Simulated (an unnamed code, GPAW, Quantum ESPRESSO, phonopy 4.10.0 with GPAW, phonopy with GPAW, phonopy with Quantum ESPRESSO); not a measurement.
# KBiS3 (Pm-3m): converging finite-displacement phonons, part 2 of 3

Which setting is enough for the force constants of KBiS3 (Pm-3m)?

Quantum ESPRESSO 7.5; DFT LDA, scalar-relativistic, plane waves, JTH PAW pseudopotentials (first level; the others are named where they enter).

So far, highest optical zone-centre mode (no LO-TO term) (cm⁻¹): step 5 (from forces to phonons, Quantum ESPRESSO LDA (own cell)) 246.

The structure was built from a prototype and need not be the compound's stable phase.

## (7) From forces to phonons, shift 0.02 Å

Level of this step: DFT LDA, scalar-relativistic, plane waves, GPAW PAW setups (phonopy 4.10.0 with GPAW).

Contents of phonons.py:

```python
import numpy as np
import phonopy

ph = phonopy.load('phonopy_disp.yaml', produce_fc=False, is_nac=False)
f = np.load('forces.npy')
ph.forces = f - f.mean(axis=1, keepdims=True)
ph.produce_force_constants()
ph.symmetrize_force_constants()
ph.run_qpoints([[0, 0, 0]])
print('THz', np.round(ph.qpoints.frequencies[0], 3))
ph.set_irreps([0, 0, 0], degeneracy_tolerance=0.05)
ph.show_irreps()
```

Run with:

```bash
$ python phonons.py
```

Output:

```text
THz [-2.452 -2.452 -2.452 -2.022 -2.022 -2.022 -0.    -0.     0.     1.321
  1.321  1.321  7.259  7.259  7.259]

-------------------------------
  Irreducible representations
-------------------------------
q-point: [0. 0. 0.]
Point group: m-3m
Point group at q-point: m-3m

Original rotation matrices:

     1         2         3         4         5         6
 --------  --------  --------  --------  --------  --------
  1  0  0  -1  0  0   0 -1  0   0  1  0  -1  0  0   1  0  0
  0  1  0   0 -1  0   1  0  0  -1  0  0   0 -1  0   0  1  0
  0  0  1   0  0 -1   0  0  1   0  0 -1   0  0  1   0  0 -1

     7         8         9        10        11        12
 --------  --------  --------  --------  --------  --------
[...]
13        14        15        16        17        18
 --------  --------  --------  --------  --------  --------
[...]
37        38        39        40        41        42
[...]
43        44        45        46        47        48
[...]
Transformation matrix:

 1.000  0.000  0.000
 0.000  1.000  0.000
[...]
C2        sgd       C3        S6        C4        S4
[...]
C3        S6        C2        sgd       C3        S6
[...]
C4        S4        C3        S6        C4        S4
[...]
C3        S6        C2        sgd       C3        S6
 --------  --------  --------  --------  --------  --------
[...]
C2        sgd       C3        S6        C4        S4
 --------  --------  --------  --------  --------  --------
[...]
0  0 -1   0  0  1   0  0 -1   0  0  1   0  0 -1   0  0  1
  0 -1  0   0  1  0  -1  0  0   1  0  0   0  1  0   0 -1  0

Character table:

  1 (  -2.452): T1u
    ( 3,   0.0) ( 3, 180.0) ( 1,   0.0) ( 1, 180.0) ( 1, 180.0) ( 1,   0.0)
    ( 1,   0.0) ( 1, 180.0) ( 1, 180.0) ( 1,   0.0) ( 1, 180.0) ( 1,   0.0)
    ( 1, 180.0) ( 1,   0.0) ( 1, 180.0) ( 1,   0.0) ( 0,   0.0) ( 0,   0.0)
[...]
4 (  -2.022): T2u
[...]
7 (  -0.000): T1u
[...]
10 (   1.321): T1u
[...]
13 (   7.259): T1u
[...]
( 0,   0.0) ( 0,   0.0) ( 1, 180.0) ( 1,   0.0) ( 0,   0.0) ( 0,   0.0)
    ( 1, 180.0) ( 1,   0.0) ( 0,   0.0) ( 0,   0.0) ( 1,   0.0) ( 1, 180.0)
```

The highest optical mode goes from 246 cm⁻¹ in the first run to 242 cm⁻¹ in the same cell.

## (8) Side by side: Quantum ESPRESSO LDA JTH PAW 40 (own cell) and GPAW LDA 600, shift 0.02 A

Both runs label their modes, so like is set beside like.

Numbers from this step:

| Property | Result |
| --- | --- |
| root-mean-square difference | 1.84 cm⁻¹ |
| largest difference | 3.55 cm⁻¹ |

Optical modes, paired by symmetry label. Frequencies side by side, by row:

| q (reciprocal lattice) | mode | Quantum ESPRESSO LDA JTH PAW 40 (own cell) (cm⁻¹) | GPAW LDA 600, shift 0.02 A (cm⁻¹) |
| --- | --- | --- | --- |
| 0 0 0 | 1 | -81.89 | -81.79 |
| 0 0 0 | 2 | -81.89 | -81.79 |
| 0 0 0 | 3 | -81.89 | -81.79 |
| 0 0 0 | 4 | -67.6 | -67.45 |
| 0 0 0 | 5 | -67.6 | -67.45 |
| 0 0 0 | 6 | -67.6 | -67.45 |
| 0 0 0 | 10 | 45.04 | 44.07 |
| 0 0 0 | 11 | 45.04 | 44.07 |
| 0 0 0 | 12 | 45.04 | 44.07 |
| 0 0 0 | 13 | 245.7 | 242.1 |
| 0 0 0 | 14 | 245.7 | 242.1 |
| 0 0 0 | 15 | 245.7 | 242.1 |

The largest difference on the solved modes is 3.5 cm⁻¹, 1.4 % of the first level's highest frequency, on a mode that goes from 246 to 242 cm⁻¹.

## (9) Displaced cells, shift 0.001 Å

Contents of forces.py:

```python
import os
import numpy as np
from ase.io import read, write
from gpaw import GPAW, PW, FermiDirac
from glob import glob
from ase.parallel import parprint, world

def calculator(label):
    return GPAW(mode=PW(600), xc='LDA', kpts={'size': (8, 8, 8), 'gamma': True}, occupations=FermiDirac(0.1),
                convergence={'forces': 1e-4, 'density': 1e-7}, maxiter=200, txt=label + '.txt')

forces = []
for name in sorted(glob('POSCAR-*')):
    atoms = read(name, format='vasp')
    atoms.calc = calculator(name.replace('POSCAR', 'disp'))
    forces.append(atoms.get_forces())
    parprint(name, 'energy', round(atoms.get_potential_energy(), 6), 'eV  largest force', round(float(abs(forces[-1]).max()), 5), 'eV/A', flush=True)
if world.rank == 0:
    np.save('forces.npy', np.array(forces))
```

Contents of POSCAR:

```
K  Bi S 
 1.0000000000000000
     5.1724841000000010    0.0000000000000000    0.0000000000000000
     0.0000000000000000    5.1724841000000010    0.0000000000000000
     0.0000000000000000    0.0000000000000000    5.1724841000000010
 K   Bi  S  
   1   1   3
Direct
  0.0000000000000000  0.0000000000000000  0.0000000000000000
  0.5000000000000000  0.5000000000000000  0.5000000000000000
  0.5000000000000000  0.5000000000000000  0.0000000000000000
  0.5000000000000000  0.0000000000000000  0.5000000000000000
  0.0000000000000000  0.5000000000000000  0.5000000000000000
```

Contents of displace.py:

```python
import phonopy
from phonopy.interface.calculator import read_crystal_structure, write_supercells_with_displacements

cell, info = read_crystal_structure('POSCAR', interface_mode='vasp')
ph = phonopy.Phonopy(cell, supercell_matrix=[1, 1, 1], primitive_matrix='P')
ph.generate_displacements(distance=0.001)
write_supercells_with_displacements('vasp', ph.supercell, ph.supercells_with_displacements)
ph.save('phonopy_disp.yaml')
print(len(ph.supercells_with_displacements), 'displaced supercells of', len(ph.supercell), 'atoms')
```

Run with:

```bash
$ python displace.py
$ mpirun -n 4 gpaw python forces.py
```

Output:

```text
POSCAR-001 energy -21.675769 eV  largest force 0.00023 eV/A
POSCAR-002 energy -21.675767 eV  largest force 0.00519 eV/A
POSCAR-003 energy -21.675767 eV  largest force 0.00437 eV/A
```

The largest force components lie between 2.3e-4 and 0.0052 eV/Å; forces this small want a tight SCF.

## (10) Force constants by phonopy, shift 0.001 Å

phonons.py is that of step 7.

Run with:

```bash
$ python phonons.py
```

Output:

```text
THz [-2.451 -2.451 -2.451 -2.02  -2.02  -2.02  -0.     0.     0.     1.32
  1.32   1.32   7.253  7.253  7.253]

-------------------------------
  Irreducible representations
-------------------------------
q-point: [0. 0. 0.]
Point group: m-3m
Point group at q-point: m-3m

Original rotation matrices:

     1         2         3         4         5         6
 --------  --------  --------  --------  --------  --------
  1  0  0  -1  0  0   0 -1  0   0  1  0  -1  0  0   1  0  0
  0  1  0   0 -1  0   1  0  0  -1  0  0   0 -1  0   0  1  0
  0  0  1   0  0 -1   0  0  1   0  0 -1   0  0  1   0  0 -1

     7         8         9        10        11        12
 --------  --------  --------  --------  --------  --------
[...]
13        14        15        16        17        18
 --------  --------  --------  --------  --------  --------
[...]
37        38        39        40        41        42
[...]
43        44        45        46        47        48
[...]
Transformation matrix:

 1.000  0.000  0.000
 0.000  1.000  0.000
[...]
C2        sgd       C3        S6        C4        S4
[...]
C3        S6        C2        sgd       C3        S6
[...]
C4        S4        C3        S6        C4        S4
[...]
C3        S6        C2        sgd       C3        S6
 --------  --------  --------  --------  --------  --------
[...]
C2        sgd       C3        S6        C4        S4
 --------  --------  --------  --------  --------  --------
[...]
0  0 -1   0  0  1   0  0 -1   0  0  1   0  0 -1   0  0  1
  0 -1  0   0  1  0  -1  0  0   1  0  0   0  1  0   0 -1  0

Character table:

  1 (  -2.451): T1u
    ( 3,   0.0) ( 3, 180.0) ( 1,   0.0) ( 1, 180.0) ( 1, 180.0) ( 1,   0.0)
    ( 1,   0.0) ( 1, 180.0) ( 1, 180.0) ( 1,   0.0) ( 1, 180.0) ( 1,   0.0)
    ( 1, 180.0) ( 1,   0.0) ( 1, 180.0) ( 1,   0.0) ( 0,   0.0) ( 0,   0.0)
[...]
4 (  -2.020): T2u
[...]
7 (   0.000): T1u
[...]
10 (   1.320): T1u
[...]
13 (   7.253): T1u
[...]
( 0,   0.0) ( 0,   0.0) ( 1, 180.0) ( 1,   0.0) ( 0,   0.0) ( 0,   0.0)
    ( 1, 180.0) ( 1,   0.0) ( 0,   0.0) ( 0,   0.0) ( 1,   0.0) ( 1, 180.0)
```

The highest optical mode goes from 246 cm⁻¹ in the first run to 242 cm⁻¹ in the same cell.

## (11) Side by side: Quantum ESPRESSO LDA JTH PAW 40 (own cell) and GPAW LDA 600, shift 0.001 A

Numbers from this step:

```yaml
root_mean_square_difference: 1.95 cm⁻¹
largest_difference: 3.75 cm⁻¹
```

Optical modes, paired by symmetry label. Frequencies side by side, by row:

| q (reciprocal lattice) | mode | Quantum ESPRESSO LDA JTH PAW 40 (own cell) (cm⁻¹) | GPAW LDA 600, shift 0.001 A (cm⁻¹) |
| --- | --- | --- | --- |
| 0 0 0 | 1 | -81.89 | -81.76 |
| 0 0 0 | 2 | -81.89 | -81.76 |
| 0 0 0 | 3 | -81.89 | -81.76 |
| 0 0 0 | 4 | -67.6 | -67.37 |
| 0 0 0 | 5 | -67.6 | -67.37 |
| 0 0 0 | 6 | -67.6 | -67.37 |
| 0 0 0 | 10 | 45.04 | 44.03 |
| 0 0 0 | 11 | 45.04 | 44.03 |
| 0 0 0 | 12 | 45.04 | 44.03 |
| 0 0 0 | 13 | 245.7 | 241.9 |
| 0 0 0 | 14 | 245.7 | 241.9 |
| 0 0 0 | 15 | 245.7 | 241.9 |

The largest difference on the solved modes is 3.8 cm⁻¹, 1.5 % of the first level's highest frequency, on a mode that goes from 246 to 242 cm⁻¹.

## (12) Forces on displaced atoms, shift 0.005 Å

forces.py is that of step 9.

POSCAR is that of step 9.

displace.py, as its differences from that of step 9:

```diff
@@ -5,3 +5,3 @@
 ph = phonopy.Phonopy(cell, supercell_matrix=[1, 1, 1], primitive_matrix='P')
-ph.generate_displacements(distance=0.001)
+ph.generate_displacements(distance=0.005)
 write_supercells_with_displacements('vasp', ph.supercell, ph.supercells_with_displacements)
```

Run with:

```bash
$ python displace.py
$ mpirun -n 4 gpaw python forces.py
```

Output:

```text
POSCAR-001 energy -21.675766 eV  largest force 0.00114 eV/A
POSCAR-002 energy -21.675724 eV  largest force 0.02598 eV/A
POSCAR-003 energy -21.675732 eV  largest force 0.02184 eV/A
```

The largest force components lie between 0.0011 and 0.026 eV/Å; forces this small want a tight SCF.

## (13) From forces to phonons, shift 0.005 Å

phonons.py is that of step 10.

Run with:

```bash
$ python phonons.py
```

Output:

```text
THz [-2.451 -2.451 -2.451 -2.02  -2.02  -2.02  -0.     0.     0.     1.321
  1.321  1.321  7.254  7.254  7.254]

-------------------------------
  Irreducible representations
-------------------------------
q-point: [0. 0. 0.]
Point group: m-3m
Point group at q-point: m-3m

Original rotation matrices:

     1         2         3         4         5         6
 --------  --------  --------  --------  --------  --------
  1  0  0  -1  0  0   0 -1  0   0  1  0  -1  0  0   1  0  0
  0  1  0   0 -1  0   1  0  0  -1  0  0   0 -1  0   0  1  0
  0  0  1   0  0 -1   0  0  1   0  0 -1   0  0  1   0  0 -1

     7         8         9        10        11        12
 --------  --------  --------  --------  --------  --------
[...]
13        14        15        16        17        18
 --------  --------  --------  --------  --------  --------
[...]
37        38        39        40        41        42
[...]
43        44        45        46        47        48
[...]
Transformation matrix:

 1.000  0.000  0.000
 0.000  1.000  0.000
[...]
C2        sgd       C3        S6        C4        S4
[...]
C3        S6        C2        sgd       C3        S6
[...]
C4        S4        C3        S6        C4        S4
[...]
C3        S6        C2        sgd       C3        S6
 --------  --------  --------  --------  --------  --------
[...]
C2        sgd       C3        S6        C4        S4
 --------  --------  --------  --------  --------  --------
[...]
0  0 -1   0  0  1   0  0 -1   0  0  1   0  0 -1   0  0  1
  0 -1  0   0  1  0  -1  0  0   1  0  0   0  1  0   0 -1  0

Character table:

  1 (  -2.451): T1u
    ( 3,   0.0) ( 3, 180.0) ( 1,   0.0) ( 1, 180.0) ( 1, 180.0) ( 1,   0.0)
    ( 1,   0.0) ( 1, 180.0) ( 1, 180.0) ( 1,   0.0) ( 1, 180.0) ( 1,   0.0)
    ( 1, 180.0) ( 1,   0.0) ( 1, 180.0) ( 1,   0.0) ( 0,   0.0) ( 0,   0.0)
[...]
4 (  -2.020): T2u
[...]
7 (  -0.000): T1u
[...]
10 (   1.321): T1u
[...]
13 (   7.254): T1u
[...]
( 0,   0.0) ( 0,   0.0) ( 1, 180.0) ( 1,   0.0) ( 0,   0.0) ( 0,   0.0)
    ( 1, 180.0) ( 1,   0.0) ( 0,   0.0) ( 0,   0.0) ( 1,   0.0) ( 1, 180.0)
```

The highest optical mode goes from 246 cm⁻¹ in the first run to 242 cm⁻¹ in the same cell.

## (14) The two compared: Quantum ESPRESSO LDA JTH PAW 40 (own cell) and GPAW LDA 600, shift 0.005 A

Numbers from this step:

```yaml
root_mean_square_difference: 1.93 cm⁻¹
largest_difference: 3.72 cm⁻¹
```

Optical modes, paired by symmetry label. Frequencies side by side, by row:

| q (reciprocal lattice) | mode | Quantum ESPRESSO LDA JTH PAW 40 (own cell) (cm⁻¹) | GPAW LDA 600, shift 0.005 A (cm⁻¹) |
| --- | --- | --- | --- |
| 0 0 0 | 1 | -81.89 | -81.75 |
| 0 0 0 | 2 | -81.89 | -81.75 |
| 0 0 0 | 3 | -81.89 | -81.75 |
| 0 0 0 | 4 | -67.6 | -67.37 |
| 0 0 0 | 5 | -67.6 | -67.37 |
| 0 0 0 | 6 | -67.6 | -67.37 |
| 0 0 0 | 10 | 45.04 | 44.05 |
| 0 0 0 | 11 | 45.04 | 44.05 |
| 0 0 0 | 12 | 45.04 | 44.05 |
| 0 0 0 | 13 | 245.7 | 242 |
| 0 0 0 | 14 | 245.7 | 242 |
| 0 0 0 | 15 | 245.7 | 242 |

The largest difference on the solved modes is 3.7 cm⁻¹, 1.5 % of the first level's highest frequency, on a mode that goes from 246 to 242 cm⁻¹.

## (15) Forces on displaced atoms, shift 0.05 Å

forces.py is that of step 12.

POSCAR is that of step 12.

displace.py, as its differences from that of step 12:

```diff
@@ -5,3 +5,3 @@
 ph = phonopy.Phonopy(cell, supercell_matrix=[1, 1, 1], primitive_matrix='P')
-ph.generate_displacements(distance=0.005)
+ph.generate_displacements(distance=0.05)
 write_supercells_with_displacements('vasp', ph.supercell, ph.supercells_with_displacements)
```

Run with:

```bash
$ python displace.py
$ mpirun -n 4 gpaw python forces.py
```

Output:

```text
POSCAR-001 energy -21.675474 eV  largest force 0.01151 eV/A
POSCAR-002 energy -21.671211 eV  largest force 0.26506 eV/A
POSCAR-003 energy -21.672131 eV  largest force 0.21976 eV/A
```

The largest force components lie between 0.012 and 0.27 eV/Å.

## (16) From forces to phonons, shift 0.05 Å

phonons.py is that of step 13.

Run with:

```bash
$ python phonons.py
```

Output:

```text
THz [-2.457 -2.457 -2.457 -2.036 -2.036 -2.036 -0.    -0.     0.     1.326
  1.326  1.326  7.288  7.288  7.288]

-------------------------------
  Irreducible representations
-------------------------------
q-point: [0. 0. 0.]
Point group: m-3m
Point group at q-point: m-3m

Original rotation matrices:

     1         2         3         4         5         6
 --------  --------  --------  --------  --------  --------
  1  0  0  -1  0  0   0 -1  0   0  1  0  -1  0  0   1  0  0
  0  1  0   0 -1  0   1  0  0  -1  0  0   0 -1  0   0  1  0
  0  0  1   0  0 -1   0  0  1   0  0 -1   0  0  1   0  0 -1

     7         8         9        10        11        12
 --------  --------  --------  --------  --------  --------
[...]
13        14        15        16        17        18
 --------  --------  --------  --------  --------  --------
[...]
37        38        39        40        41        42
[...]
43        44        45        46        47        48
[...]
Transformation matrix:

 1.000  0.000  0.000
 0.000  1.000  0.000
[...]
C2        sgd       C3        S6        C4        S4
[...]
C3        S6        C2        sgd       C3        S6
[...]
C4        S4        C3        S6        C4        S4
[...]
C3        S6        C2        sgd       C3        S6
 --------  --------  --------  --------  --------  --------
[...]
C2        sgd       C3        S6        C4        S4
 --------  --------  --------  --------  --------  --------
[...]
0  0 -1   0  0  1   0  0 -1   0  0  1   0  0 -1   0  0  1
  0 -1  0   0  1  0  -1  0  0   1  0  0   0  1  0   0 -1  0

Character table:

  1 (  -2.457): T1u
    ( 3,   0.0) ( 3, 180.0) ( 1,   0.0) ( 1, 180.0) ( 1, 180.0) ( 1,   0.0)
    ( 1,   0.0) ( 1, 180.0) ( 1, 180.0) ( 1,   0.0) ( 1, 180.0) ( 1,   0.0)
    ( 1, 180.0) ( 1,   0.0) ( 1, 180.0) ( 1,   0.0) ( 0,   0.0) ( 0,   0.0)
[...]
4 (  -2.036): T2u
[...]
7 (  -0.000): T1u
[...]
10 (   1.326): T1u
[...]
13 (   7.288): T1u
[...]
( 0,   0.0) ( 0,   0.0) ( 1, 180.0) ( 1,   0.0) ( 0,   0.0) ( 0,   0.0)
    ( 1, 180.0) ( 1,   0.0) ( 0,   0.0) ( 0,   0.0) ( 1,   0.0) ( 1, 180.0)
```

The highest optical mode goes from 245.7 cm⁻¹ in the first run to 243.1 cm⁻¹ in the same cell.

## (17) The two compared: Quantum ESPRESSO LDA JTH PAW 40 (own cell) and GPAW LDA 600, shift 0.05 A

Modes are paired by rank here, not by symmetry.

Worked out from the results:

```yaml
root_mean_square_difference: 1.37 cm⁻¹
largest_difference: 2.59 cm⁻¹
```

Mode numbers are those of the first run; the acoustic modes at Γ are left out. Frequencies side by side, by row:

| q (reciprocal lattice) | mode | Quantum ESPRESSO LDA JTH PAW 40 (own cell) (cm⁻¹) | GPAW LDA 600, shift 0.05 A (cm⁻¹) |
| --- | --- | --- | --- |
| 0 0 0 | 1 | -81.89 | -81.94 |
| 0 0 0 | 2 | -81.89 | -81.94 |
| 0 0 0 | 3 | -81.89 | -81.94 |
| 0 0 0 | 4 | -67.6 | -67.9 |
| 0 0 0 | 5 | -67.6 | -67.9 |
| 0 0 0 | 6 | -67.6 | -67.9 |
| 0 0 0 | 10 | 45.04 | 44.22 |
| 0 0 0 | 11 | 45.04 | 44.22 |
| 0 0 0 | 12 | 45.04 | 44.22 |
| 0 0 0 | 13 | 245.7 | 243.1 |
| 0 0 0 | 14 | 245.7 | 243.1 |
| 0 0 0 | 15 | 245.7 | 243.1 |

The largest difference on the solved modes is 2.6 cm⁻¹, 1.1 % of the first level's highest frequency.

## (18) Displaced cells, shift 0.1 Å

forces.py is that of step 15.

POSCAR is that of step 15.

displace.py, as its differences from that of step 15:

```diff
@@ -5,3 +5,3 @@
 ph = phonopy.Phonopy(cell, supercell_matrix=[1, 1, 1], primitive_matrix='P')
-ph.generate_displacements(distance=0.05)
+ph.generate_displacements(distance=0.1)
 write_supercells_with_displacements('vasp', ph.supercell, ph.supercells_with_displacements)
```

Run with:

```bash
$ python displace.py
$ mpirun -n 4 gpaw python forces.py
```

Output:

```text
POSCAR-001 energy -21.674579 eV  largest force 0.02351 eV/A
POSCAR-002 energy -21.656707 eV  largest force 0.5618 eV/A
POSCAR-003 energy -21.661165 eV  largest force 0.44828 eV/A
```

The largest force components lie between 0.024 and 0.56 eV/Å.

## (19) Force constants by phonopy, shift 0.1 Å

phonons.py is that of step 16.

Run with:

```bash
$ python phonons.py
```

Output:

```text
THz [-2.473 -2.473 -2.473 -2.081 -2.081 -2.081 -0.     0.     0.     1.34
  1.34   1.34   7.391  7.391  7.391]

-------------------------------
  Irreducible representations
-------------------------------
q-point: [0. 0. 0.]
Point group: m-3m
Point group at q-point: m-3m

Original rotation matrices:

     1         2         3         4         5         6
 --------  --------  --------  --------  --------  --------
  1  0  0  -1  0  0   0 -1  0   0  1  0  -1  0  0   1  0  0
  0  1  0   0 -1  0   1  0  0  -1  0  0   0 -1  0   0  1  0
  0  0  1   0  0 -1   0  0  1   0  0 -1   0  0  1   0  0 -1

     7         8         9        10        11        12
 --------  --------  --------  --------  --------  --------
[...]
13        14        15        16        17        18
 --------  --------  --------  --------  --------  --------
[...]
37        38        39        40        41        42
[...]
43        44        45        46        47        48
[...]
Transformation matrix:

 1.000  0.000  0.000
 0.000  1.000  0.000
[...]
C2        sgd       C3        S6        C4        S4
[...]
C3        S6        C2        sgd       C3        S6
[...]
C4        S4        C3        S6        C4        S4
[...]
C3        S6        C2        sgd       C3        S6
 --------  --------  --------  --------  --------  --------
[...]
C2        sgd       C3        S6        C4        S4
 --------  --------  --------  --------  --------  --------
[...]
0  0 -1   0  0  1   0  0 -1   0  0  1   0  0 -1   0  0  1
  0 -1  0   0  1  0  -1  0  0   1  0  0   0  1  0   0 -1  0

Character table:

  1 (  -2.473): T1u
    ( 3,   0.0) ( 3, 180.0) ( 1,   0.0) ( 1, 180.0) ( 1, 180.0) ( 1,   0.0)
    ( 1,   0.0) ( 1, 180.0) ( 1, 180.0) ( 1,   0.0) ( 1, 180.0) ( 1,   0.0)
    ( 1, 180.0) ( 1,   0.0) ( 1, 180.0) ( 1,   0.0) ( 0,   0.0) ( 0,   0.0)
[...]
4 (  -2.081): T2u
[...]
7 (  -0.000): T1u
[...]
10 (   1.340): T1u
[...]
13 (   7.391): T1u
[...]
( 0,   0.0) ( 0,   0.0) ( 1, 180.0) ( 1,   0.0) ( 0,   0.0) ( 0,   0.0)
    ( 1, 180.0) ( 1,   0.0) ( 0,   0.0) ( 0,   0.0) ( 1,   0.0) ( 1, 180.0)
```

The highest optical mode goes from 245.7 cm⁻¹ in the first run to 246.5 cm⁻¹ in the same cell.

## (20) Side by side: Quantum ESPRESSO LDA JTH PAW 40 (own cell) and GPAW LDA 600, shift 0.1 A

Modes are paired by rank here, not by symmetry.

Worked out from the results:

```
root-mean-square difference : 1.05 cm⁻¹
largest difference          : 1.8 cm⁻¹
```

Mode numbers are those of the first run; the acoustic modes at Γ are left out. Frequencies side by side, by row:

| q (reciprocal lattice) | mode | Quantum ESPRESSO LDA JTH PAW 40 (own cell) (cm⁻¹) | GPAW LDA 600, shift 0.1 A (cm⁻¹) |
| --- | --- | --- | --- |
| 0 0 0 | 1 | -81.89 | -82.49 |
| 0 0 0 | 2 | -81.89 | -82.49 |
| 0 0 0 | 3 | -81.89 | -82.49 |
| 0 0 0 | 4 | -67.6 | -69.4 |
| 0 0 0 | 5 | -67.6 | -69.4 |
| 0 0 0 | 6 | -67.6 | -69.4 |
| 0 0 0 | 10 | 45.04 | 44.7 |
| 0 0 0 | 11 | 45.04 | 44.7 |
| 0 0 0 | 12 | 45.04 | 44.7 |
| 0 0 0 | 13 | 245.7 | 246.5 |
| 0 0 0 | 14 | 245.7 | 246.5 |
| 0 0 0 | 15 | 245.7 | 246.5 |

The largest difference on the solved modes is 1.80 cm⁻¹, 0.73 % of the first level's highest frequency.

(Continued in part 3 of 3.)

[Host names and launcher messages were left out of these logs when they were recorded.]

[Logs are printed without paths, hosts, clocks, repeated set-up lines and the standing remarks that a program may print on its own settings, such as how far it seeks lower states.]

[Hosts, paths, dates, database ids (printed as entryN), source tags and the programs' standing remarks are cut or masked in the printed files.]
